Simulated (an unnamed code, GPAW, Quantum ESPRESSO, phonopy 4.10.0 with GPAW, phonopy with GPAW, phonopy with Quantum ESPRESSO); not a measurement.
# KBe3 (Pm-3m): what a setting does to phonons from forces, part 2 of 2

Aim: how the phonons of KBe3 (Pm-3m) from displaced cells move with one setting.

Quantum ESPRESSO 7.5; DFT LDA, scalar-relativistic, plane waves, JTH PAW pseudopotentials (first level; the others are named where they enter).

So far, highest optical zone-centre mode (no LO-TO term) (cm⁻¹): step 5 (force constants by phonopy, Quantum ESPRESSO LDA (own cell)) 338; step 7 (from forces to phonons, cutoff 800 eV, LDA, phonopy 4.10.0 with GPAW) 338.

The structure was built from a prototype and need not be the compound's stable phase.

### 8. Side by side: Quantum ESPRESSO LDA JTH PAW 50 (own cell) and GPAW LDA 800

Modes are matched by rank at each shared wavevector, so modes of unlike symmetry can be paired where their order differs.

Numbers from this step:

* root-mean-square difference: 0.85 cm⁻¹
* largest difference: 1.31 cm⁻¹

Mode numbers are those of the first run; the acoustic modes at Γ are left out. Frequencies side by side, by row:

```tsv
q (reciprocal lattice)	mode	Quantum ESPRESSO LDA JTH PAW 50 (own cell) (cm⁻¹)	GPAW LDA 800 (cm⁻¹)
0 0 0	1	-336.9	-335.6
0 0 0	2	-336.9	-335.6
0 0 0	3	-336.9	-335.6
0 0 0	7	290.2	289.8
0 0 0	8	290.2	289.8
0 0 0	9	290.2	289.8
0 0 0	10	338.1	337.5
0 0 0	11	338.1	337.5
0 0 0	12	338.1	337.5
```

The largest difference on the solved modes is 1.31 cm⁻¹, 0.39 % of the first level's highest frequency.

### 9. Displaced cells, cutoff 200 eV

The input, forces.py:

```python
import os
import numpy as np
from ase.io import read, write
from gpaw import GPAW, PW, FermiDirac
from glob import glob
from ase.parallel import parprint, world

def calculator(label):
    return GPAW(mode=PW(200), xc='LDA', kpts={'size': (10, 10, 10), 'gamma': True}, occupations=FermiDirac(0.1),
                convergence={'forces': 1e-4, 'density': 1e-7}, maxiter=200, txt=label + '.txt')

forces = []
for name in sorted(glob('POSCAR-*')):
    atoms = read(name, format='vasp')
    atoms.calc = calculator(name.replace('POSCAR', 'disp'))
    forces.append(atoms.get_forces())
    parprint(name, 'energy', round(atoms.get_potential_energy(), 6), 'eV  largest force', round(float(abs(forces[-1]).max()), 5), 'eV/A', flush=True)
if world.rank == 0:
    np.save('forces.npy', np.array(forces))
```

The input, POSCAR:

```
K  Be
 1.0000000000000000
     4.1159019999999984    0.0000000000000000    0.0000000000000000
     0.0000000000000000    4.1159019999999984    0.0000000000000000
     0.0000000000000000    0.0000000000000000    4.1159019999999984
 K   Be 
   1   3
Direct
  0.0000000000000000  0.0000000000000000  0.0000000000000000
  0.0000000000000000  0.5000000000000000  0.5000000000000000
  0.5000000000000000  0.0000000000000000  0.5000000000000000
  0.5000000000000000  0.5000000000000000  0.0000000000000000
```

The input, displace.py:

```python
import phonopy
from phonopy.interface.calculator import read_crystal_structure, write_supercells_with_displacements

cell, info = read_crystal_structure('POSCAR', interface_mode='vasp')
ph = phonopy.Phonopy(cell, supercell_matrix=[1, 1, 1], primitive_matrix='P')
ph.generate_displacements(distance=0.02)
write_supercells_with_displacements('vasp', ph.supercell, ph.supercells_with_displacements)
ph.save('phonopy_disp.yaml')
print(len(ph.supercells_with_displacements), 'displaced supercells of', len(ph.supercell), 'atoms')
```

Run with:

```sh
$ python displace.py
$ mpirun -n 2 gpaw python forces.py
```

The log of the run:

```text
POSCAR-001 energy -6.992592 eV  largest force 0.1087 eV/A
POSCAR-002 energy -6.993731 eV  largest force 0.04352 eV/A
```

The largest force components lie between 0.044 and 0.11 eV/Å.

### 10. Force constants by phonopy, cutoff 200 eV

The input, phonons.py:

```python
import numpy as np
import phonopy

ph = phonopy.load('phonopy_disp.yaml', produce_fc=False, is_nac=False)
f = np.load('forces.npy')
ph.forces = f - f.mean(axis=1, keepdims=True)
ph.produce_force_constants()
ph.symmetrize_force_constants()
ph.run_qpoints([[0, 0, 0]])
print('THz', np.round(ph.qpoints.frequencies[0], 3))
ph.set_irreps([0, 0, 0], degeneracy_tolerance=0.05)
ph.show_irreps()
```

Run with:

```sh
$ python phonons.py
```

The log of the run:

```text
THz [-9.917 -9.917 -9.917 -0.    -0.     0.     8.932  8.932  8.932 10.251
 10.251 10.251]

-------------------------------
  Irreducible representations
-------------------------------
q-point: [0. 0. 0.]
Point group: m-3m
Point group at q-point: m-3m

Original rotation matrices:

     1         2         3         4         5         6
 --------  --------  --------  --------  --------  --------
  1  0  0  -1  0  0   0 -1  0   0  1  0  -1  0  0   1  0  0
  0  1  0   0 -1  0   1  0  0  -1  0  0   0 -1  0   0  1  0
  0  0  1   0  0 -1   0  0  1   0  0 -1   0  0  1   0  0 -1

     7         8         9        10        11        12
 --------  --------  --------  --------  --------  --------
[...]
13        14        15        16        17        18
 --------  --------  --------  --------  --------  --------
[...]
37        38        39        40        41        42
[...]
43        44        45        46        47        48
[...]
Transformation matrix:

 1.000  0.000  0.000
 0.000  1.000  0.000
 0.000  0.000  1.000
[...]
C4^2       sgh       C2        sgd       C3        S6
[...]
C2        sgd       C3        S6        C4        S4
[...]
C3        S6        C2        sgd       C3        S6
[...]
C4        S4        C3        S6        C4        S4
[...]
C3        S6        C2        sgd       C3        S6
 --------  --------  --------  --------  --------  --------
[...]
C2        sgd       C3        S6        C4        S4
 --------  --------  --------  --------  --------  --------
[...]
0  0 -1   0  0  1   0  0 -1   0  0  1   0  0 -1   0  0  1
  0 -1  0   0  1  0  -1  0  0   1  0  0   0  1  0   0 -1  0

Character table:

  1 (  -9.917): T1u
    ( 3,   0.0) ( 3, 180.0) ( 1,   0.0) ( 1, 180.0) ( 1, 180.0) ( 1,   0.0)
    ( 1,   0.0) ( 1, 180.0) ( 1, 180.0) ( 1,   0.0) ( 1, 180.0) ( 1,   0.0)
    ( 1, 180.0) ( 1,   0.0) ( 1, 180.0) ( 1,   0.0) ( 0,   0.0) ( 0,   0.0)
[...]
4 (  -0.000): T1u
[...]
7 (   8.932): T2u
[...]
10 (  10.251): T1u
[...]
( 0,   0.0) ( 0,   0.0) ( 1, 180.0) ( 1,   0.0) ( 0,   0.0) ( 0,   0.0)
    ( 1, 180.0) ( 1,   0.0) ( 0,   0.0) ( 0,   0.0) ( 1,   0.0) ( 1, 180.0)
```

The highest optical mode goes from 338 cm⁻¹ in the first run to 342 cm⁻¹ in the same cell.

### 11. Side by side: Quantum ESPRESSO LDA JTH PAW 50 (own cell) and GPAW LDA 200

Numbers from this step:

```yaml
root_mean_square_difference: 6.12 cm⁻¹
largest_difference: 7.73 cm⁻¹
```

Optical modes, paired by symmetry label. Frequencies side by side, by row:

```tsv
q (reciprocal lattice)	mode	Quantum ESPRESSO LDA JTH PAW 50 (own cell) (cm⁻¹)	GPAW LDA 200 (cm⁻¹)
0 0 0	1	-336.9	-330.8
0 0 0	2	-336.9	-330.8
0 0 0	3	-336.9	-330.8
0 0 0	7	290.2	298
0 0 0	8	290.2	298
0 0 0	9	290.2	298
0 0 0	10	338.1	341.9
0 0 0	11	338.1	341.9
0 0 0	12	338.1	341.9
```

The largest difference on the solved modes is 7.7 cm⁻¹, 2.3 % of the first level's highest frequency, on a mode that goes from 290 to 298 cm⁻¹.

### 12. Displaced cells, cutoff 300 eV

forces.py: that of step 9 with these lines changed.

```diff
@@ -8,3 +8,3 @@
 def calculator(label):
-    return GPAW(mode=PW(200), xc='LDA', kpts={'size': (10, 10, 10), 'gamma': True}, occupations=FermiDirac(0.1),
+    return GPAW(mode=PW(300), xc='LDA', kpts={'size': (10, 10, 10), 'gamma': True}, occupations=FermiDirac(0.1),
                 convergence={'forces': 1e-4, 'density': 1e-7}, maxiter=200, txt=label + '.txt')
```

POSCAR is that of step 9.

displace.py is that of step 9.

Run with:

```sh
$ python displace.py
$ mpirun -n 2 gpaw python forces.py
```

The log of the run:

```text
POSCAR-001 energy -7.454656 eV  largest force 0.10711 eV/A
POSCAR-002 energy -7.455799 eV  largest force 0.0428 eV/A
```

The largest force components lie between 0.043 and 0.11 eV/Å.

### 13. From forces to phonons, cutoff 300 eV

phonons.py is that of step 10.

Run with:

```sh
$ python phonons.py
```

The log of the run:

```text
THz [-10.053 -10.053 -10.053  -0.     -0.      0.      8.712   8.712   8.712
  10.13   10.13   10.13 ]

-------------------------------
  Irreducible representations
-------------------------------
q-point: [0. 0. 0.]
Point group: m-3m
Point group at q-point: m-3m

Original rotation matrices:

     1         2         3         4         5         6
 --------  --------  --------  --------  --------  --------
  1  0  0  -1  0  0   0 -1  0   0  1  0  -1  0  0   1  0  0
  0  1  0   0 -1  0   1  0  0  -1  0  0   0 -1  0   0  1  0
  0  0  1   0  0 -1   0  0  1   0  0 -1   0  0  1   0  0 -1

     7         8         9        10        11        12
 --------  --------  --------  --------  --------  --------
[...]
13        14        15        16        17        18
 --------  --------  --------  --------  --------  --------
[...]
37        38        39        40        41        42
[...]
43        44        45        46        47        48
[...]
Transformation matrix:

 1.000  0.000  0.000
 0.000  1.000  0.000
[...]
C4^2       sgh       C2        sgd       C3        S6
[...]
C2        sgd       C3        S6        C4        S4
[...]
C3        S6        C2        sgd       C3        S6
[...]
C4        S4        C3        S6        C4        S4
[...]
C3        S6        C2        sgd       C3        S6
 --------  --------  --------  --------  --------  --------
[...]
C2        sgd       C3        S6        C4        S4
 --------  --------  --------  --------  --------  --------
[...]
0  0 -1   0  0  1   0  0 -1   0  0  1   0  0 -1   0  0  1
  0 -1  0   0  1  0  -1  0  0   1  0  0   0  1  0   0 -1  0

Character table:

  1 ( -10.053): T1u
    ( 3,   0.0) ( 3, 180.0) ( 1,   0.0) ( 1, 180.0) ( 1, 180.0) ( 1,   0.0)
    ( 1,   0.0) ( 1, 180.0) ( 1, 180.0) ( 1,   0.0) ( 1, 180.0) ( 1,   0.0)
    ( 1, 180.0) ( 1,   0.0) ( 1, 180.0) ( 1,   0.0) ( 0,   0.0) ( 0,   0.0)
[...]
4 (  -0.000): T1u
[...]
7 (   8.712): T2u
[...]
10 (  10.130): T1u
[...]
( 0,   0.0) ( 0,   0.0) ( 1, 180.0) ( 1,   0.0) ( 0,   0.0) ( 0,   0.0)
    ( 1, 180.0) ( 1,   0.0) ( 0,   0.0) ( 0,   0.0) ( 1,   0.0) ( 1, 180.0)
```

The highest optical mode goes from 338.1 cm⁻¹ in the first run to 337.9 cm⁻¹ in the same cell.

### 14. The two compared: Quantum ESPRESSO LDA JTH PAW 50 (own cell) and GPAW LDA 300

Modes are paired by rank here, not by symmetry.

Worked out from the results:

* root-mean-square difference: 0.94 cm⁻¹
* largest difference: 1.57 cm⁻¹

Mode numbers are those of the first run; the acoustic modes at Γ are left out. Frequencies side by side, by row:

```tsv
q (reciprocal lattice)	mode	Quantum ESPRESSO LDA JTH PAW 50 (own cell) (cm⁻¹)	GPAW LDA 300 (cm⁻¹)
0 0 0	1	-336.9	-335.3
0 0 0	2	-336.9	-335.3
0 0 0	3	-336.9	-335.3
0 0 0	7	290.2	290.6
0 0 0	8	290.2	290.6
0 0 0	9	290.2	290.6
0 0 0	10	338.1	337.9
0 0 0	11	338.1	337.9
0 0 0	12	338.1	337.9
```

The largest difference on the solved modes is 1.57 cm⁻¹, 0.46 % of the first level's highest frequency.

### 15. Forces on displaced atoms, cutoff 400 eV

forces.py: that of step 12 with these lines changed.

```diff
@@ -8,3 +8,3 @@
 def calculator(label):
-    return GPAW(mode=PW(300), xc='LDA', kpts={'size': (10, 10, 10), 'gamma': True}, occupations=FermiDirac(0.1),
+    return GPAW(mode=PW(400), xc='LDA', kpts={'size': (10, 10, 10), 'gamma': True}, occupations=FermiDirac(0.1),
                 convergence={'forces': 1e-4, 'density': 1e-7}, maxiter=200, txt=label + '.txt')
```

POSCAR is that of step 12.

displace.py is that of step 12.

Run with:

```sh
$ python displace.py
$ mpirun -n 2 gpaw python forces.py
```

The log of the run:

```text
POSCAR-001 energy -7.703075 eV  largest force 0.10712 eV/A
POSCAR-002 energy -7.704219 eV  largest force 0.04288 eV/A
```

The largest force components lie between 0.043 and 0.11 eV/Å.

### 16. From forces to phonons, cutoff 400 eV

phonons.py is that of step 13.

Run with:

```sh
$ python phonons.py
```

The log of the run:

```text
THz [-10.066 -10.066 -10.066  -0.     -0.      0.      8.692   8.692   8.692
  10.125  10.125  10.125]

-------------------------------
  Irreducible representations
-------------------------------
q-point: [0. 0. 0.]
Point group: m-3m
Point group at q-point: m-3m

Original rotation matrices:

     1         2         3         4         5         6
 --------  --------  --------  --------  --------  --------
  1  0  0  -1  0  0   0 -1  0   0  1  0  -1  0  0   1  0  0
  0  1  0   0 -1  0   1  0  0  -1  0  0   0 -1  0   0  1  0
  0  0  1   0  0 -1   0  0  1   0  0 -1   0  0  1   0  0 -1

     7         8         9        10        11        12
 --------  --------  --------  --------  --------  --------
[...]
13        14        15        16        17        18
 --------  --------  --------  --------  --------  --------
[...]
37        38        39        40        41        42
[...]
43        44        45        46        47        48
[...]
Transformation matrix:

 1.000  0.000  0.000
 0.000  1.000  0.000
[...]
C4^2       sgh       C2        sgd       C3        S6
[...]
C2        sgd       C3        S6        C4        S4
[...]
C3        S6        C2        sgd       C3        S6
[...]
C4        S4        C3        S6        C4        S4
[...]
C3        S6        C2        sgd       C3        S6
 --------  --------  --------  --------  --------  --------
[...]
C2        sgd       C3        S6        C4        S4
 --------  --------  --------  --------  --------  --------
[...]
0  0 -1   0  0  1   0  0 -1   0  0  1   0  0 -1   0  0  1
  0 -1  0   0  1  0  -1  0  0   1  0  0   0  1  0   0 -1  0

Character table:

  1 ( -10.066): T1u
    ( 3,   0.0) ( 3, 180.0) ( 1,   0.0) ( 1, 180.0) ( 1, 180.0) ( 1,   0.0)
    ( 1,   0.0) ( 1, 180.0) ( 1, 180.0) ( 1,   0.0) ( 1, 180.0) ( 1,   0.0)
    ( 1, 180.0) ( 1,   0.0) ( 1, 180.0) ( 1,   0.0) ( 0,   0.0) ( 0,   0.0)
[...]
4 (  -0.000): T1u
[...]
7 (   8.692): T2u
[...]
10 (  10.125): T1u
[...]
( 0,   0.0) ( 0,   0.0) ( 1, 180.0) ( 1,   0.0) ( 0,   0.0) ( 0,   0.0)
    ( 1, 180.0) ( 1,   0.0) ( 0,   0.0) ( 0,   0.0) ( 1,   0.0) ( 1, 180.0)
```

The highest optical mode goes from 338.1 cm⁻¹ in the first run to 337.7 cm⁻¹ in the same cell.

### 17. Side by side: Quantum ESPRESSO LDA JTH PAW 50 (own cell) and GPAW LDA 400

Modes are paired by rank here, not by symmetry.

Numbers from this step:

```
root-mean-square difference : 0.69 cm⁻¹
largest difference          : 1.12 cm⁻¹
```

Mode numbers are those of the first run; the acoustic modes at Γ are left out. Frequencies side by side, by row:

```tsv
q (reciprocal lattice)	mode	Quantum ESPRESSO LDA JTH PAW 50 (own cell) (cm⁻¹)	GPAW LDA 400 (cm⁻¹)
0 0 0	1	-336.9	-335.8
0 0 0	2	-336.9	-335.8
0 0 0	3	-336.9	-335.8
0 0 0	7	290.2	289.9
0 0 0	8	290.2	289.9
0 0 0	9	290.2	289.9
0 0 0	10	338.1	337.7
0 0 0	11	338.1	337.7
0 0 0	12	338.1	337.7
```

The largest difference on the solved modes is 1.12 cm⁻¹, 0.33 % of the first level's highest frequency.

### 18. Forces on displaced atoms, cutoff 550 eV

forces.py: that of step 15 with these lines changed.

```diff
@@ -8,3 +8,3 @@
 def calculator(label):
-    return GPAW(mode=PW(400), xc='LDA', kpts={'size': (10, 10, 10), 'gamma': True}, occupations=FermiDirac(0.1),
+    return GPAW(mode=PW(550), xc='LDA', kpts={'size': (10, 10, 10), 'gamma': True}, occupations=FermiDirac(0.1),
                 convergence={'forces': 1e-4, 'density': 1e-7}, maxiter=200, txt=label + '.txt')
```

POSCAR is that of step 15.

displace.py is that of step 15.

Run with:

```sh
$ python displace.py
$ mpirun -n 2 gpaw python forces.py
```

The log of the run:

```text
POSCAR-001 energy -7.76424 eV  largest force 0.10703 eV/A
POSCAR-002 energy -7.765384 eV  largest force 0.04288 eV/A
```

The largest force components lie between 0.043 and 0.11 eV/Å.

### 19. Force constants by phonopy, cutoff 550 eV

phonons.py is that of step 16.

Run with:

```sh
$ python phonons.py
```

The log of the run:

```text
THz [-10.067 -10.067 -10.067   0.      0.      0.      8.689   8.689   8.689
  10.119  10.119  10.119]

-------------------------------
  Irreducible representations
-------------------------------
q-point: [0. 0. 0.]
Point group: m-3m
Point group at q-point: m-3m

Original rotation matrices:

     1         2         3         4         5         6
 --------  --------  --------  --------  --------  --------
  1  0  0  -1  0  0   0 -1  0   0  1  0  -1  0  0   1  0  0
  0  1  0   0 -1  0   1  0  0  -1  0  0   0 -1  0   0  1  0
  0  0  1   0  0 -1   0  0  1   0  0 -1   0  0  1   0  0 -1

     7         8         9        10        11        12
 --------  --------  --------  --------  --------  --------
[...]
13        14        15        16        17        18
 --------  --------  --------  --------  --------  --------
[...]
37        38        39        40        41        42
[...]
43        44        45        46        47        48
[...]
Transformation matrix:

 1.000  0.000  0.000
 0.000  1.000  0.000
[...]
C4^2       sgh       C2        sgd       C3        S6
[...]
C2        sgd       C3        S6        C4        S4
[...]
C3        S6        C2        sgd       C3        S6
[...]
C4        S4        C3        S6        C4        S4
[...]
C3        S6        C2        sgd       C3        S6
 --------  --------  --------  --------  --------  --------
[...]
C2        sgd       C3        S6        C4        S4
 --------  --------  --------  --------  --------  --------
[...]
0  0 -1   0  0  1   0  0 -1   0  0  1   0  0 -1   0  0  1
  0 -1  0   0  1  0  -1  0  0   1  0  0   0  1  0   0 -1  0

Character table:

  1 ( -10.067): T1u
    ( 3,   0.0) ( 3, 180.0) ( 1,   0.0) ( 1, 180.0) ( 1, 180.0) ( 1,   0.0)
    ( 1,   0.0) ( 1, 180.0) ( 1, 180.0) ( 1,   0.0) ( 1, 180.0) ( 1,   0.0)
    ( 1, 180.0) ( 1,   0.0) ( 1, 180.0) ( 1,   0.0) ( 0,   0.0) ( 0,   0.0)
[...]
4 (  -0.000): T1u
[...]
7 (   8.689): T2u
[...]
10 (  10.119): T1u
[...]
( 0,   0.0) ( 0,   0.0) ( 1, 180.0) ( 1,   0.0) ( 0,   0.0) ( 0,   0.0)
    ( 1, 180.0) ( 1,   0.0) ( 0,   0.0) ( 0,   0.0) ( 1,   0.0) ( 1, 180.0)
```

The highest optical mode goes from 338.1 cm⁻¹ in the first run to 337.5 cm⁻¹ in the same cell.

### 20. The two compared: Quantum ESPRESSO LDA JTH PAW 50 (own cell) and GPAW LDA 550

Modes are paired by rank here, not by symmetry.

Worked out from the results:

```
root-mean-square difference : 0.74 cm⁻¹
largest difference          : 1.09 cm⁻¹
```

Mode numbers are those of the first run; the acoustic modes at Γ are left out. Frequencies side by side, by row:

```tsv
q (reciprocal lattice)	mode	Quantum ESPRESSO LDA JTH PAW 50 (own cell) (cm⁻¹)	GPAW LDA 550 (cm⁻¹)
0 0 0	1	-336.9	-335.8
0 0 0	2	-336.9	-335.8
0 0 0	3	-336.9	-335.8
0 0 0	7	290.2	289.8
0 0 0	8	290.2	289.8
0 0 0	9	290.2	289.8
0 0 0	10	338.1	337.5
0 0 0	11	338.1	337.5
0 0 0	12	338.1	337.5
```

The largest difference on the solved modes is 1.09 cm⁻¹, 0.32 % of the first level's highest frequency.

### 21. The ladder

Results are set side by side.

Optical modes at the zone centre, no LO-TO term. Levels:

```tsv
level	volume (Å³/atom)	highest (cm⁻¹)	median (cm⁻¹)	lowest optical (cm⁻¹)	imaginary modes
Quantum ESPRESSO LDA JTH PAW 50 (own cell)	17.43	338.1	290.2	-336.9	3
GPAW LDA 800	17.43	337.5	289.8	-335.6	3
GPAW LDA 200	17.43	341.9	298	-330.8	3
GPAW LDA 300	17.43	337.9	290.6	-335.3	3
GPAW LDA 400	17.43	337.7	289.9	-335.8	3
GPAW LDA 550	17.43	337.5	289.8	-335.8	3
```

The highest mode spans 337.5 to 341.9 cm⁻¹ over the rows.

### 22. What came out

```yaml
space_group_after_relaxation: Pm-3m
highest_and_lowest_optical_mode_quantum_espresso_lda_jth_paw_50_own_cell: 338 and -337 cm⁻¹
highest_and_lowest_optical_mode_gpaw_lda_800: 338 and -336 cm⁻¹
highest_and_lowest_optical_mode_gpaw_lda_200: 342 and -331 cm⁻¹
highest_and_lowest_optical_mode_gpaw_lda_300: 338 and -335 cm⁻¹
highest_and_lowest_optical_mode_gpaw_lda_400: 338 and -336 cm⁻¹
highest_and_lowest_optical_mode_gpaw_lda_550: 338 and -336 cm⁻¹
highest_optical_zone_centre_mode_no_lo_to_term_first_level: 338.1 cm⁻¹
```

What this shows: Beside GPAW LDA 800, GPAW LDA 300, GPAW LDA 400 and GPAW LDA 550 hold all modes within the tolerance of 3 cm⁻¹, while GPAW LDA 200 moves one by 8.1 cm⁻¹. Against the plane-wave reference GPAW LDA 800 misses by 0.25 % of its highest frequency (root mean square), an offset that the series doesn't resolve (program, basis, potentials). With Quantum ESPRESSO LDA the optical modes of KBe3 at the zone centre run from 337i to 338 cm⁻¹, so the structure is a saddle point at this level. Every level has imaginary modes at the zone centre, so this structure is a saddle point. All members share one cell. These are harmonic frequencies at zero temperature: anharmonic shifts and linewidths and thermal expansion are left out. In a metal the frequencies hang on the k mesh and the smearing, most of all near Kohn anomalies. The runs are without spin polarisation, although the cell has an odd electron count or an open d or f shell, so a magnetic state was not tested. The unnamed code's run uses PAW files made for PBE under another functional. The structure is a hypothetical one, built on a prototype. The electrons are smeared by 0.1 eV in the forces, which acts like an electron temperature; in a metal or semimetal, modes can move by several per cent with it and with the k mesh.

[Host names and launcher messages were left out of these logs when they were recorded.]

[Logs are printed without paths, hosts, clocks, repeated set-up lines and the standing remarks that a program may print on its own settings, such as how far it seeks lower states.]

[Hosts, paths, dates, database ids (printed as entryN), source tags and the programs' standing remarks are cut or masked in the printed files.]
